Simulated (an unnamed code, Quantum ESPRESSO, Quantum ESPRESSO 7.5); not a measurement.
## Evanescent states of TlBr, caesium chloride type, lattice constant set to 4.118 Å

How good a tunnel barrier is TlBr, caesium chloride type, lattice constant set to 4.118 Å?

Method: plane-wave DFT, LDA, GBRV ultrasoft pseudopotentials (cross-check by the unnamed code with PAW datasets), in Quantum ESPRESSO 7.5.

## Step 1: The structure

It takes space group Pm-3m (No. 221, cubic). Conventional cell: a = 4.118 Å, b = 4.118 Å, c = 4.118 Å, α = 90.00°, β = 90.00°, γ = 90.00°. Tl has 8 Br at 3.57 Å nearest. Nearest to Br lie 8 Tl at 3.57 Å. Farther neighbours and most contacts between anions are not listed.

## Step 2: SCF with pw.x

pwcond needs a cell whose third axis lies along the current and stands perpendicular to the other two.

Input file scf.in:

```
&control
  prefix = 'scf'
  outdir = './out'
  pseudo_dir = './pseudo'
  calculation = 'scf'
  tprnfor = .true.
/
&system
  ibrav = 0
  nat = 2
  ntyp = 2
  ecutwfc = 40
  ecutrho = 200
  occupations = 'fixed'
  nbnd = 14
/
&electrons
  conv_thr = 1e-09
  mixing_beta = 0.6
  electron_maxstep = 120
/
ATOMIC_SPECIES
  Tl  204.3800  tl_lda_v1.2.uspp.F.UPF
  Br  79.9040  br_lda_v1.4.uspp.F.UPF
CELL_PARAMETERS angstrom
  4.11800000000000 0.00000000000000 0.00000000000000
  0.00000000000000 4.11800000000000 0.00000000000000
  0.00000000000000 0.00000000000000 4.11800000000000
ATOMIC_POSITIONS crystal
  Tl  0.000000000000 0.000000000000 0.000000000000
  Br  0.500000000000 0.500000000000 0.500000000000
K_POINTS automatic
  6 6 6 0 0 0
```

The run is started by

```console
> OMP_NUM_THREADS=1 mpirun -n 2 pw.x -nk 2 -in scf.in > scf.out
```

Output:

```text
Program PWSCF v.7.5 starts
[citation notice left out]

     Parallel version (MPI & OpenMP), running on       2 processor cores
     Number of MPI processes:                 2
     Threads/MPI process:                     1

     MPI processes distributed on     1 nodes
[...]
Current dimensions of program PWSCF are:
     Max number of different atomic species (ntypx) = 10
     Max number of k-points (npk) =  40000
     Max angular momentum in pseudopotentials (lmaxx) =  4
     Message from routine setup:
     using ibrav=0 with symmetry is DISCOURAGED, use correct ibrav instead

     K-points division:     npool     =       2
     Subspace diagonalization in iterative solution of the eigenvalue problem:
     a serial algorithm will be used

     G-vector sticks info
     --------------------
     sticks:   dense  smooth     PW     G-vecs:    dense   smooth      PW
     Sum         973     777    241                22575    16135    2777

     Using Slab Decomposition

     bravais-lattice index     =            0
     lattice parameter (alat)  =       7.7819  a.u.
     unit-cell volume          =     471.2546 (a.u.)^3
     number of atoms/cell      =            2
     number of atomic types    =            2
     number of electrons       =        20.00
     number of Kohn-Sham states=           14
     kinetic-energy cutoff     =      40.0000  Ry
     charge density cutoff     =     200.0000  Ry
     scf convergence threshold =      1.0E-09
     mixing beta               =       0.6000
     number of iterations used =            8  plain     mixing
     Exchange-correlation=  SLA  PZ   NOGX NOGC
                           (   1   1   0   0   0   0   0)

     celldm(1)=   7.781892  celldm(2)=   0.000000  celldm(3)=   0.000000
     celldm(4)=   0.000000  celldm(5)=   0.000000  celldm(6)=   0.000000

     crystal axes: (cart. coord. in units of alat)
               a(1) = (   1.000000   0.000000   0.000000 )
               a(2) = (   0.000000   1.000000   0.000000 )
               a(3) = (   0.000000   0.000000   1.000000 )

     reciprocal axes: (cart. coord. in units 2 pi/alat)
               b(1) = (  1.000000  0.000000  0.000000 )
               b(2) = (  0.000000  1.000000  0.000000 )
               b(3) = (  0.000000  0.000000  1.000000 )

     PseudoPot. # 1 for Tl read from file:
     ./pseudo/tl_lda_v1.2.uspp.F.UPF
     Pseudo is Ultrasoft + core correction, Zval = 13.0
     Generated by new atomic code, or converted to UPF format
     Using radial grid of  899 points,  6 beta functions with:
                l(1) =   0
                l(2) =   0
                l(3) =   1
                l(4) =   1
                l(5) =   2
                l(6) =   2
     Q(r) pseudized with  6 coefficients,  rinner =    1.100   1.100   1.100
                                                       1.100   1.100

     PseudoPot. # 2 for Br read from file:
     ./pseudo/br_lda_v1.4.uspp.F.UPF
     Pseudo is Ultrasoft + core correction, Zval =  7.0
     Generated by new atomic code, or converted to UPF format
     Using radial grid of  879 points,  6 beta functions with:
                l(1) =   0
                l(2) =   0
                l(3) =   1
                l(4) =   1
                l(5) =   2
                l(6) =   2
     Q(r) pseudized with  8 coefficients,  rinner =    1.100   1.100   1.100
                                                       1.100   1.100

     atomic species   valence    mass     pseudopotential
     Tl               13.00   204.38000     Tl( 1.00)
     Br                7.00    79.90400     Br( 1.00)

     48 Sym. Ops., with inversion, found

   Cartesian axes

     site n.     atom                  positions (alat units)
         1        Tl     tau(   1) = (   0.0000000   0.0000000   0.0000000  )
         2        Br     tau(   2) = (   0.5000000   0.5000000   0.5000000  )

     number of k points=    20
                       cart. coord. in units 2pi/alat
        k(    1) = (   0.0000000   0.0000000   0.0000000), wk =   0.0092593
        k(    2) = (   0.0000000   0.0000000   0.1666667), wk =   0.0555556
        k(    3) = (   0.0000000   0.0000000   0.3333333), wk =   0.0555556
        k(    4) = (   0.0000000   0.0000000  -0.5000000), wk =   0.0277778
        k(    5) = (   0.0000000   0.1666667   0.1666667), wk =   0.1111111
        k(    6) = (   0.0000000   0.1666667   0.3333333), wk =   0.2222222
        k(    7) = (   0.0000000   0.1666667  -0.5000000), wk =   0.1111111
        k(    8) = (   0.0000000   0.3333333   0.3333333), wk =   0.1111111
        k(    9) = (   0.0000000   0.3333333  -0.5000000), wk =   0.1111111
        k(   10) = (   0.0000000  -0.5000000  -0.5000000), wk =   0.0277778
[...]
k(   20) = (  -0.5000000  -0.5000000  -0.5000000), wk =   0.0092593

     Dense  grid:    22575 G-vectors     FFT dimensions: (  36,  36,  36)

     Smooth grid:    16135 G-vectors     FFT dimensions: (  32,  32,  32)

     Estimated max dynamical RAM per process >      53.72 MB

     Estimated total dynamical RAM >     101.93 MB

     Check: negative core charge=   -0.000006

     Initial potential from superposition of free atoms

     starting charge      19.9965, renormalised to      20.0000

     negative rho (up, down):  5.040E-02 0.000E+00
     Starting wfcs are   13 randomized atomic wfcs +    1 random wfcs

     total cpu time spent up to now is        1.3 secs

     per-process dynamical memory:    49.4 Mb

     Self-consistent Calculation

     iteration #  1     ecut=    40.00 Ry     beta= 0.60
     Davidson diagonalization with overlap
     ethr =  1.00E-02,  avg # of iterations =  5.2

     Threshold (ethr) on eigenvalues was too large:
     Diagonalizing with lowered threshold

     Davidson diagonalization with overlap
     ethr =  3.14E-04,  avg # of iterations =  3.0

     negative rho (up, down):  5.021E-02 0.000E+00

     total cpu time spent up to now is        1.8 secs

     total energy              =    -191.49609741 Ry
     estimated scf accuracy    <       0.06239742 Ry

     iteration #  2     ecut=    40.00 Ry     beta= 0.60
[...]
negative rho (up, down):  5.016E-02 0.000E+00

[...]
total energy              =    -191.51391117 Ry
     estimated scf accuracy    <       0.01679092 Ry

     iteration #  3     ecut=    40.00 Ry     beta= 0.60
[...]
negative rho (up, down):  5.006E-02 0.000E+00

[...]
total energy              =    -191.51744473 Ry
     estimated scf accuracy    <       0.00044125 Ry

     iteration #  4     ecut=    40.00 Ry     beta= 0.60
[...]
negative rho (up, down):  5.000E-02 0.000E+00

[...]
total energy              =    -191.51753805 Ry
     estimated scf accuracy    <       0.00001054 Ry

     iteration #  5     ecut=    40.00 Ry     beta= 0.60
[...]
negative rho (up, down):  4.996E-02 0.000E+00

[...]
total energy              =    -191.51754234 Ry
     estimated scf accuracy    <       0.00000128 Ry

     iteration #  6     ecut=    40.00 Ry     beta= 0.60
[...]
negative rho (up, down):  4.997E-02 0.000E+00

[...]
total energy              =    -191.51754280 Ry
     estimated scf accuracy    <       0.00000080 Ry

     iteration #  7     ecut=    40.00 Ry     beta= 0.60
[...]
negative rho (up, down):  4.997E-02 0.000E+00

[...]
total energy              =    -191.51754289 Ry
     estimated scf accuracy    <       0.00000004 Ry

     iteration #  8     ecut=    40.00 Ry     beta= 0.60
[...]
negative rho (up, down):  4.997E-02 0.000E+00

[...]
total energy              =    -191.51754292 Ry
     estimated scf accuracy    <          9.7E-09 Ry

     iteration #  9     ecut=    40.00 Ry     beta= 0.60
[...]
negative rho (up, down):  4.997E-02 0.000E+00

[...]
End of self-consistent calculation

          k = 0.0000 0.0000 0.0000 (  2007 PWs)   bands (ev):

    -9.5914  -6.2301  -6.2301  -6.0980  -6.0980  -6.0980  -0.9508   2.7483
     2.7483   2.7483  10.3567  10.3567  10.3567  10.7415

          k = 0.0000 0.0000 0.1667 (  1999 PWs)   bands (ev):

    -9.5506  -6.2286  -6.2046  -6.1086  -6.1086  -6.0967  -1.0751   2.8199
     2.8451   2.8451   8.5507  10.0805  10.0805  10.9191

          k = 0.0000 0.0000 0.3333 (  2012 PWs)   bands (ev):

    -9.4661  -6.2253  -6.1553  -6.1299  -6.1299  -6.0949  -1.3366   3.0539
     3.0539   3.1860   6.5505   9.5190   9.5190  11.4108

          k = 0.0000 0.0000-0.5000 (  2040 PWs)   bands (ev):

    -9.4223  -6.2236  -6.1407  -6.1407  -6.1320  -6.0944  -1.4710   3.1676
     3.1676   3.6179   5.5213   9.2359   9.2359  11.8341

          k = 0.0000 0.1667 0.1667 (  1995 PWs)   bands (ev):

    -9.5142  -6.2152  -6.1901  -6.1150  -6.1084  -6.1058  -1.0972   2.3445
     2.9257   3.2970   8.0541   9.1979   9.9594  11.5984

          k = 0.0000 0.1667 0.3333 (  2011 PWs)   bands (ev):

    -9.4393  -6.2080  -6.1432  -6.1279  -6.1277  -6.1043  -1.1896   2.2630
     3.0970   3.4115   6.7685   8.9419   9.6567  12.0595

[...]
highest occupied, lowest unoccupied level (ev):     3.6179    5.5213

!    total energy              =    -191.51754292 Ry
     estimated scf accuracy    <          5.4E-10 Ry

     The total energy is the sum of the following terms:
     one-electron contribution =     -36.01851754 Ry
     hartree contribution      =      30.30316231 Ry
     xc contribution           =     -87.56345865 Ry
     ewald contribution        =     -98.23872904 Ry

     convergence has been achieved in   9 iterations

     negative rho (up, down):  4.997E-02 0.000E+00

     Forces acting on atoms (cartesian axes, Ry/au):

     atom    1 type  1   force =     0.00000000    0.00000000    0.00000000
     atom    2 type  2   force =     0.00000000    0.00000000    0.00000000

     Total force =     0.000000     Total SCF correction =     0.000000

[...]
=------------------------------------------------------------------------------=
   JOB DONE.
=------------------------------------------------------------------------------=
```

Elapsed: 5.2 s, on 2 MPI ranks of Intel Xeon Platinum 8488C (Sapphire Rapids), shared host; peak memory 0.2 GiB; 10 s of CPU time.

Read from the output:

* free energy: -2605.7289 eV
* valence top, on the run's zero: 3.618 eV
* conduction bottom, on the run's zero: 5.521 eV
* gap by band count: 1.903 eV

The program's own clock; routines nest. Time by routine:

```tsv
routine	wall time (s)	calls
PWSCF	4.54	1
electrons	3.19	1
c_bands	1.96	10
cegterg	1.7	100
h_psi	1.41	454
vloc_psi	1.2	454
fftw	1.16	9072
init_run	1.1	1
sum_band	0.81	10
hinit0	0.47	1
newd	0.43	10
fft	0.29	63
potinit	0.28	1
wfcinit	0.26	1
```

The run needed 9 iterations to bring the estimated error under 1e-09 Ry.

(Part 1 of 3 ends here.)

[Logs are printed without paths, hosts, clocks, repeated set-up lines and the standing remarks that a program may print on its own settings, such as how far it seeks lower states.]

[Hosts, paths, dates, database ids (printed as entryN), source tags and the programs' standing remarks are cut or masked in the printed files.]

[Maps of the electrostatic potential energy from the unnamed code leave out the sawtooth potential of an applied field or a dipole correction, so their vacuum need not be flat; planar profiles and work functions include it.]
